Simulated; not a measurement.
**Which settings matter for the resistivity of CoSi2 (Fm-3m)**

Aim: find which meshes, smearing and cutoff the coupling and resistivity of CoSi2 (Fm-3m) need.

Main program and level: unnamed code; DFT PBE, scalar-relativistic, plane waves, PAW; PAW set soft_1.

## Step 1: The starting structure

Symmetry: Fm-3m, No. 225, cubic system. The conventional cell has a = 5.356 Å, b = 5.356 Å, c = 5.356 Å, α = 90.00°, β = 90.00°, γ = 90.00°. Co has 8 Si at 2.32 Å nearest. Nearest to Si lie 4 Co at 2.32 Å. Farther neighbours are not listed.

Coordinates:

```cif
data_structure
_symmetry_space_group_name_H-M 'P 1'
_symmetry_Int_Tables_number 1
_cell_length_a 3.7873
_cell_length_b 3.7873
_cell_length_c 3.7873
_cell_angle_alpha 60.000
_cell_angle_beta 60.000
_cell_angle_gamma 60.000
_cell_volume 38.41
loop_
_atom_site_label
_atom_site_type_symbol
_atom_site_fract_x
_atom_site_fract_y
_atom_site_fract_z
_atom_site_occupancy
Co1 Co 0.00000 0.00000 0.00000 1
Si2 Si 0.25000 0.25000 0.25000 1
Si3 Si 0.75000 0.75000 0.75000 1
```

## Step 2: Relaxing cell and atoms

Lattice constant and positions set the bands and the force constants, so the cell is relaxed first.

Input file input.yaml:

```yaml
crystal:
  lattice:
    - [0.0, 2.678, 2.678]
    - [2.678, 0.0, 2.678]
    - [2.678, 2.678, 0.0]
  atoms:
    - { symbol: Co, position: [0.0, 0.0, 0.0] }
    - { symbol: Si, position: [0.25, 0.25, 0.25] }
    - { symbol: Si, position: [0.75, 0.75, 0.75] }
kpoints:
  mp_grid: { grid: [10, 10, 10] }
hamiltonian:
  xc: pbe
  pseudopotentials: { kind: paw, paw: { folder: soft_1 } }
scf:
  occupations: { method: gaussian, width: 0.1 }
output:
  forces: true
  stress: true
  eigenvalues: true
relax:
  adjacent_minimum: "off"
  f_tol: 0.005
  max_steps: 80
  cell: { stress_tol: 0.05 }
```

On the command line:

```bash
> dft run input.yaml --threads 16 --pin off --max-ram 122880MiB --backend cuda --events-out ev --progress --plain --runs-dir out
```

Numbers of over 12 decimals in the logs are rounded to 6 here.

Log:

```text
[the first part of the log is left out]
  E_vxc        = -219.913530  (∫ρ·V_xc dr)
  E_paw        = -2597.004963  (= ΣΔE_a)
  E_vpaw       = -562.825196  (= ΣTr[D̂ρ^β])
  E_aug_tail   = 0.000041  (compensation charges beyond the density's cutoff)
  E_ewald      = -2316.655417
  E_smearing   = -0.003741  (= −TS)
  E_closure    = 0.000000  (closes the sum)
  Σ components = -6399.181102   (vs F -6399.181102, Δ=0.00e0)
--- Forces (eV/Å), atoms counted from 1 ---
  atom   1  Co     0.00000000    -0.00000000    -0.00000000
  atom   2  Si    -0.00000000    -0.00000000     0.00000000
  atom   3  Si     0.00000000     0.00000000    -0.00000000
  max |Σ_I F_I| component: 5.55e-17 eV/Å
--- Stress (GPa, compression-positive) ---
        0.000299      -0.000000       0.000000
       -0.000000       0.000299      -0.000000
        0.000000       0.000000       0.000299
  P = ⅓ Tr σ = 0.0003 GPa (0.003 kbar)
--- Band table (eV; the first three rows and the last of 47) ---
  k-point 0: bands = ["-81.9166", "-45.2352", "-45.2352", "-45.2352", "-0.2832", "8.7579", "8.7579", "8.7579", "10.9354", "10.9354", "13.5666", "16.2552", "16.2552", "16.2552", "16.2692", "16.2692", "16.2692"]
  k-point 1: bands = ["-81.9166", "-45.2354", "-45.2352", "-45.2352", "-0.1316", "8.3835", "8.8117", "8.8117", "10.8908", "10.8908", "13.6370", "14.6498", "15.3661", "15.3661", "17.1558", "17.1558", "18.0592"]
  k-point 2: bands = ["-81.9165", "-45.2361", "-45.2353", "-45.2353", "0.3189", "7.4266", "8.9534", "8.9534", "10.8085", "10.8085", "12.5725", "14.4798", "14.4798", "14.7889", "16.9908", "16.9908", "17.6677"]
  k-point 46: bands = ["-81.9164", "-45.2372", "-45.2367", "-45.2362", "4.3951", "5.1046", "6.3944", "7.3120", "10.3052", "10.7002", "10.8896", "11.3837", "12.1040", "15.6901", "17.3905", "17.8609", "20.3983"]
--- Relaxed structure (3 steps of the walk, 3 accepted, 1 SCFs on fresh bases) ---
  F+E_penalty+E_count = -6399.18110206 eV   max|allowed force component| = 8.327e-17 eV/Å   (the final SCF, on the basis selected at the relaxed cell)
  cell:  # Å, volume = 38.5027 Å³
    - [0, 2.680117, 2.680117]
    - [2.680117, 0, 2.680117]
    - [2.680117, 2.680117, 0]
  atoms:
    - { symbol: Co, position: [0, 0, 0] }
    - { symbol: Si, position: [0.25, 0.25, 0.25] }
    - { symbol: Si, position: [0.750000, 0.750000, 0.750000] }
```

It took 2.6 s on 1 × NVIDIA GB200 with 16 threads of Arm Neoverse V2, shared host; peak memory 1.1 GiB.

This run has no spin polarisation, although Co can carry a moment.

Little changed from the start: no atom moved by 0.005 Å and no cell edge by 0.1 %.

This step gave:

```yaml
pressure: 2.99e-4 GPa
volume_per_atom: 12.83 Å³/atom
metallic_on_mesh: yes
gap_on_the_k_mesh: 0 eV
```

The largest force is now zero by symmetry and the largest stress component 3.0e-4 GPa, small enough for phonons.

## Step 3: Electron–phonon run: k mesh 12×12×12

The k mesh carries the ground state and the response; it alone departs from the middle rung (q 3×3×3, k 9×9×9, scattering 16×16×16, Methfessel–Paxton 0.2 eV or Gaussian 0.15 eV for a magnet, default cutoff).

Input file input.yaml:

```yaml
crystal:
  lattice:
    - [0.0, 2.6801166171, 2.6801166171]
    - [2.6801166171, 0.0, 2.6801166171]
    - [2.6801166171, 2.6801166171, 0.0]
  atoms:
    - { symbol: Co, position: [0.0, 0.0, 0.0] }
    - { symbol: Si, position: [0.25, 0.25, 0.25] }
    - { symbol: Si, position: [0.75, 0.75, 0.75] }
kpoints:
  mp_grid: { grid: [12, 12, 12] }
hamiltonian:
  xc: pbe
  pseudopotentials: { kind: paw, paw: { folder: soft_1 } }
scf:
  occupations: { method: methfessel_paxton, width: 0.2 }
output:
  eigenvalues: true
phonons:
  method: dfpt
  qmesh: [3, 3, 3]
  temperatures: { t_max: 1000, t_step: 50 }
  qpath:
    path:
      - [[0.0, 0.0, 0.0], [0.5, 0.0, 0.5], [0.625, 0.25, 0.625]]
      - [[0.375, 0.375, 0.75], [0.0, 0.0, 0.0], [0.5, 0.5, 0.5], [0.5, 0.25, 0.75], [0.5, 0.0, 0.5]]
    npoints: 6
  electrical_resistivity:
    mesh: [16, 16, 16]
    temperatures: [20.0, 50.0, 80.0, 100.0, 150.0, 200.0, 273.0, 300.0, 400.0, 500.0, 600.0, 800.0]
  superconductivity: { mesh: [16, 16, 16], eliashberg_equations: false }
```

Log:

```text
[...]
Crystal: 3 atoms, lattice volume = 38.503 Å³
Basis set: ecut = 420 eV, 749 PW (Γ), exchange–correlation on 54×54×54 points (8 copies of the dense FFT grid, shifted against one another)
Bands: 17, of which v1, the nominal top of the filled ones, is band 13 counted from 1 (12 counted from 0)
Symmetry: 48 space group operations
k-points: 72 of 1728
[...]
SCF iter   1: F=—  HF=-6400.482525 eV  |F-HF|=—  |Δ(HF+E_count)|=         —  Δρ=1.50e-1  dr2=9.27e0  ethr=3.10e-3  ⟨swp⟩=5.1  Hψ=6175  notcnv=0
[...]
SCF iter   2: F=—  HF=-6399.650798 eV  |F-HF|=—  |Δ(HF+E_count)|=   8.32e-1  S|Δr|=    0.00e0  Δρ=5.94e-2  dr2=2.10e0  ethr=3.10e-3  ⟨swp⟩=2.1  Hψ=2432  notcnv=0
[...]
SCF iter  10: F=-6399.178219 eV  HF=-6399.178219 eV  |F-HF|=1.09e-11  |Δ(HF+E_count)|=   1.12e-9  S|Δr|=    0.00e0  Δρ=2.08e-7  dr2=7.28e-12  ethr=1.00e-12  ⟨swp⟩=5.3  Hψ=7158  notcnv=0
SCF 1 converged in 10 iterations: F = -6399.178219 eV  dr2 = 7.28e-12
[...]
phonons: the bands overlap, so this run is a metal and interpolates without the dipole-dipole term. If the crystal is really an insulator or semiconductor, its LO-TO splitting is missing
[...]
NSCF: frozen V_eff on 72 k-points, pencils in batches of 32, up to order 68
[...]
NSCF: frozen V_eff on 72 k-points
[...]
DFPT response loops at q = (0, 0, 0) (fractional): preconditioner auto → Kerker (q_TF=auto, 2.539 Å⁻¹) (partly filled bands, converged f_vac=0.000); β = 1.00, the filter's whole step (`scf.mixing.beta` (0.50) is not read by the response loops under this deck's `scf.mixing.preconditioner`; to damp them name `kerker` or `kerker_dos`, under which they read `scf.mixing.beta`, and type it under 1.00, their step now; both keys bind the ground state too); Anderson in place of MSR1; while a model of the screening serves, it and β = 1 on shorter waves in the place of filter and β
[...]
SCF iter   1: F=—  HF=-6400.482525 eV  |F-HF|=—  |Δ(HF+E_count)|=         —  Δρ=1.50e-1  dr2=9.27e0  ethr=3.10e-3  ⟨swp⟩=5.1  Hψ=6175  notcnv=0
[...]
SCF iter   3: F=—  HF=-6399.207480 eV  |F-HF|=—  |Δ(HF+E_count)|=   4.43e-1  S|Δr|=    0.00e0  Δρ=2.08e-2  dr2=2.56e-1  ethr=3.10e-3  ⟨swp⟩=2.8  Hψ=2501  notcnv=0
[...]
SCF 2 converged in 10 iterations: F = -6399.178219 eV  dr2 = 7.21e-12
[...]
SCF converged after 10 iterations
[...]
Hall coefficient in a weak field at 50 K (a third of the trace): 2.338e-10 m³/C (as a tensor it moves by 5.6 % between the two finest meshes); by each state's relaxation time: 2.051e-10 m³/C; by a constant relaxation time: 2.327e-10 m³/C
  mean free path at 80 K (of a tensor a third of its trace): 126 nm by what each carries, 109 by the Fermi surface alone
[...]
the resistivity times a path that all electrons share, by the Fermi surface of the deck's mesh alone (a third of the trace): 9.501e-16 Ω·m²
  not converged in the mesh (λ; λ_tr; the resistivity at 20 K by 10.37 %; the resistivity at 50 K by 11.31 %; the resistivity at 80 K by 10.94 %; the resistivity at 100 K by 10.90 %; the resistivity at 150 K by 11.20 %; the resistivity at 200 K by 11.47 %; the resistivity at 273 K by 11.64 %; the resistivity at 300 K by 11.65 %; the resistivity at 400 K by 11.61 %; the resistivity at 500 K by 11.50 %; the resistivity [...]
  vibrations of 27 cells: unjudged by the run; compare a larger repeat
  the changes of the potential over all sites missed a rigid shift's by 0.00 % (the site terms' by 0.00 %)
  at the force constants' own smearing the fine mesh and the k-points of their solves give squared frequencies that differ by 1.6 % of the larger at the most, at (0, 0, 0.3333)
--- Superconductivity: potentials and phonons of a 3×3×3 supercell ---
  pairing by harmonic phonons, in the closed forms alone; spin fluctuations are left out, and so is spin–orbit coupling
           mesh         λ    ħω_log (meV)  μ* declared at (meV)
       16×16×16    0.3988          25.374               31.373
          8×8×8    0.4215          25.449               31.336
          4×4×4    0.3427          26.807               32.318
  λ by the species' shares of the modes' patterns: Co 0.1674, Si 0.2313
  transition temperature on the deck's mesh (K), isotropic and anisotropic, restricted to the Fermi surface (FSR) and over the full bandwidth (FBW), and the last with the density of states resolved in a narrower window:
        μ*   McMillan   Allen–Dynes      iso. FSR      iso. FBW    aniso. FSR    aniso. FBW  narrow window
      0.08      1.892         1.925             -             -             -             -              -
      0.10      1.215         1.235             -             -             -             -              -
      0.12      0.714         0.725             -             -             -             -              -
      0.13      0.525         0.532             -             -             -             -              -
      0.14      0.373         0.378             -             -             -             -              -
      0.16      0.165         0.168             -             -             -             -              -
      0.20      0.014         0.015             -             -             -             -              -
  not judged without the Eliashberg equations: between neighbouring meshes, the two finest first, λ moves by 5.68 % and 18.69 %
  vibrations of 27 cells: unjudged by the run; compare a larger repeat
[...]
```

The job ended after 22 s (1 × NVIDIA GB200 with 16 threads; peak memory 3.6 GiB; 3 min of CPU time).

Numbers from this step:

```yaml
zero_point_energy: 0.1553 eV/cell
share_of_imaginary_modes_in_the_plain_interpolation_between_solved_wavevectors: 0
highest_frequency_solved_or_plainly_interpolated: 383.9 cm⁻¹
debye_temperature_second_moment: 541 K
resistivity_at_300_k: 10.34 μΩ cm
coupling_constant_lambda: 0.3988
density_of_states_at_the_fermi_level: 0.5217 states/eV a spin and cell
log_mean_phonon_energy_omega_log: 25.37 meV
transport_coupling_constant_lambda_tr: 0.3866, 0.3866, 0.3866 (xx, yy, zz)
drude_plasma_energy: 6.273, 6.273, 6.273 eV (xx, yy, zz)
resistivity_times_mean_free_path: 9.501, 9.501, 9.501 × 10⁻¹⁶ Ω m² (xx, yy, zz)
second_moment_phonon_energy_omega: 31.37 meV
```

Solved on the 3×3×3 mesh alone; all other wavevectors are interpolated. Phonon branches along the path, in cm⁻¹:

```
    point  branch 1  branch 2  branch 3  branch 4  branch 5  branch 6  branch 7  branch 8  branch 9
        Γ         0         0         0       328       328       328       331       331       331
  halfway       117       117       200       289       289       302       361       361       364
        X       181       181       261       271       271       284       376       377       377
  halfway       175       197       260       262       274       295       372       375       378
        U       159       226       242       261       281       313       366       371       378
jump to K       159       226       242       261       281       313       366       371       378
  halfway        97       132       204       282       316       322       342       348       373
        Γ         0         0         0       328       328       328       331       331       331
  halfway        85        85       188       306       311       311       347       347       362
        L       109       109       282       307       307       333       345       355       355
  halfway       139       175       266       275       290       337       344       370       370
        W       192       228       228       257       273       342       342       370       384
  halfway       187       196       257       259       272       306       368       372       381
        X       181       181       261       271       271       284       376       377       377
```

The phonon branches as a text plot (rows in cm⁻¹):

```
    376 |       ******************                    ***********
    360 |   ****          *****   **      ************     **
    344 | ****               *********  *******  **********
    328 |***               **  ***********     ****        *
    312 | ****           **  *********  ************        **
    296 |   ****       **  **     **               ****       *
    280 |       ***********  *****               ************  **
    264 |         ***********                  **     ***********
    248 |       **       ****                          **   *
    232 |                 *  **              **          ***
    216 |                * **                            * *
    200 |     **       **      ***                     ** * **
    184 |           ***                     *            * ******
    168 |         **   ***   **                       *
    152 |       **        *       **                ** **
    136 |   **             **  ***        **          *
    120 |     **             **                    ***
    104 |                      ***           ******
     88 |   **                    ****      *
     72 | **                      **    **
     56 |                                 **
     40 | **                        **  **
     24 |
      8 |*                            **
         Γ           X  U|K            Γ         L        W     X
```

The Eliashberg function α²F has structure finer than the step of the table below, so its rows give means over 2 meV, whole bins alone (the curve runs from 0.185 to 47.1 meV). Peaks (meV: height): α²F 21.2: 0.138, 38.2: 0.307, 45.6: 0.948; α²F tr 19.8: 0.174, 38.2: 0.226, 45.6: 0.981.

Table of Eliashberg function α²F by phonon energy; means over each step:

```
phonon energy (meV)      α²F   α²F tr
                  2   2.2e-4   2.6e-5
                  4  0.00224   5.0e-4
                  6  0.00673  0.00201
                  8   0.0161  0.00586
                 10   0.0315   0.0142
                 12   0.0501   0.0307
                 14   0.0800   0.0684
                 16    0.110    0.114
                 18    0.129    0.153
                 20    0.137    0.172
                 22    0.107    0.131
                 24   0.0721   0.0849
                 26   0.0613   0.0736
                 28   0.0301   0.0371
                 30   0.0665   0.0948
                 32    0.115    0.156
                 34    0.170    0.201
                 36    0.205    0.183
                 38    0.257    0.193
                 40    0.185    0.123
                 42   0.0994   0.0871
                 44    0.258    0.233
                 46    0.650    0.625
```

Resistivity, by row:

```
T (K)  ρ_xx (μΩ cm)      ρ_yy      ρ_zz  ρ by Ziman's lowest order, mean  ρ by relaxation times, mean  within 2 % of the coarser mesh
   20      0.003271  0.003271  0.003271                         0.006863                      0.01042                              no
   50        0.2058    0.2058    0.2058                            0.296                       0.2813                              no
   80        0.8726    0.8726    0.8726                            1.087                       0.9984                              no
  100         1.541     1.541     1.541                             1.81                        1.673                              no
  150         3.633     3.633     3.633                            3.933                        3.775                              no
  200         5.905     5.905     5.905                            6.175                        6.081                              no
  273         9.166     9.166     9.166                             9.41                        9.415                              no
  300         10.34     10.34     10.34                            10.59                        10.62                              no
  400         14.59     14.59     14.59                            14.87                        14.97                              no
  500         18.73     18.73     18.73                            19.08                        19.22                              no
  600         22.82     22.82     22.82                            23.28                        23.41                              no
  800         30.93     30.93     30.93                            31.72                         31.7                              no
```

Some points of the scattering mesh along the symmetry lines, up to three branches each (those of largest λ), at most 39 rows; the frequencies are those of the scattering step, which can differ from the solved and plainly interpolated ones; single rows converge slowly. Mode couplings:

```
    q1      q2      q3  branch  ħω (meV)     λ_q  half width (meV)
0.4375       0  0.4375       3     32.43  0.0336            0.0579
0.4375       0  0.4375       6     34.01    0.06             0.114
0.4375       0  0.4375       7     45.19   0.151             0.506
  0.25    0.25     0.5       1     14.46  0.0848             0.029
  0.25    0.25     0.5       2     20.23   0.164              0.11
  0.25    0.25     0.5       9     46.81  0.0573             0.206
0.1875  0.1875  0.1875       1      8.17   0.243            0.0266
0.1875  0.1875  0.1875       2      8.17   0.243            0.0266
0.1875  0.1875  0.1875       9     44.45  0.0881             0.285
   0.5  0.4375  0.5625       1     14.87   0.046            0.0167
   0.5  0.4375  0.5625       2     16.56  0.0548            0.0246
   0.5  0.4375  0.5625       9     44.84  0.0385             0.127
   0.5       0     0.5       1     22.41   0.032            0.0263
   0.5       0     0.5       6     34.84  0.0387            0.0769
   0.5       0     0.5       7     45.76   0.136             0.467
```

The Eliashberg function α²F by phonon energy; read off at these points:

```
phonon energy (meV)      α²F       Co       Si
                1.0        0        0        0
                2.0   1.0e-4   9.2e-5   9.2e-5
                3.0   8.1e-4   3.9e-4   3.9e-4
                4.0  0.00223  0.00117  0.00107
                5.0  0.00383  0.00202  0.00182
                6.0  0.00649  0.00345  0.00305
                7.0   0.0105  0.00565  0.00482
                8.0   0.0156  0.00852  0.00706
                9.0   0.0234   0.0131   0.0103
               10.0   0.0311   0.0176   0.0134
               11.0   0.0405   0.0235   0.0170
               12.0   0.0494   0.0292   0.0202
               13.0   0.0615   0.0372   0.0243
               14.0   0.0810   0.0503   0.0305
               15.0   0.0968   0.0614   0.0353
               16.0    0.110   0.0709   0.0388
               17.0    0.121   0.0796   0.0417
               18.0    0.129   0.0862   0.0432
               19.0    0.136   0.0921   0.0439
               20.0    0.137   0.0945   0.0429
               21.0    0.136   0.0953   0.0405
               21.2    0.138   0.0972   0.0408
               22.0    0.110   0.0776   0.0325
               23.0   0.0739   0.0513   0.0226
               24.0   0.0729   0.0515   0.0215
               25.0   0.0686   0.0492   0.0194
               26.0   0.0613   0.0445   0.0168
               27.0   0.0531   0.0388   0.0144
               28.0   0.0211   0.0151  0.00601
               29.0   0.0352   0.0261  0.00904
               30.0   0.0681   0.0512   0.0169
               31.0   0.0931   0.0696   0.0235
               32.0    0.102   0.0474   0.0549
               33.0    0.165   0.0252    0.140
               34.0    0.172   0.0196    0.153
               35.0    0.187   0.0221    0.164
               36.0    0.202   0.0191    0.182
               37.0    0.233   0.0195    0.214
               38.0    0.291   0.0220    0.269
               38.2    0.305   0.0231    0.282
               39.0    0.199   0.0148    0.185
               39.3    0.280   0.0153    0.265
               40.0    0.225   0.0116    0.213
               41.0   0.0650  0.00791   0.0570
               42.0    0.101   0.0224   0.0787
               43.0    0.199   0.0496    0.149
               44.0    0.241   0.0654    0.176
               45.0    0.431   0.0915    0.340
               45.6    0.936    0.157    0.779
               46.0    0.754    0.151    0.603
               46.4    0.703    0.153    0.549
               47.0    0.207   0.0463    0.161
```

λ by element:

```
share in the modes' patterns       λ
                          Co  0.1674
                          Si  0.2313
```

(Part 1 of 5 ends here.)

[Logs are printed without paths, hosts, clocks, repeated set-up lines and the standing remarks that a program may print on its own settings, such as how far it seeks lower states.]

[Hosts, paths, dates, database ids (printed as entryN), source tags and the programs' standing remarks are cut or masked in the printed files.]
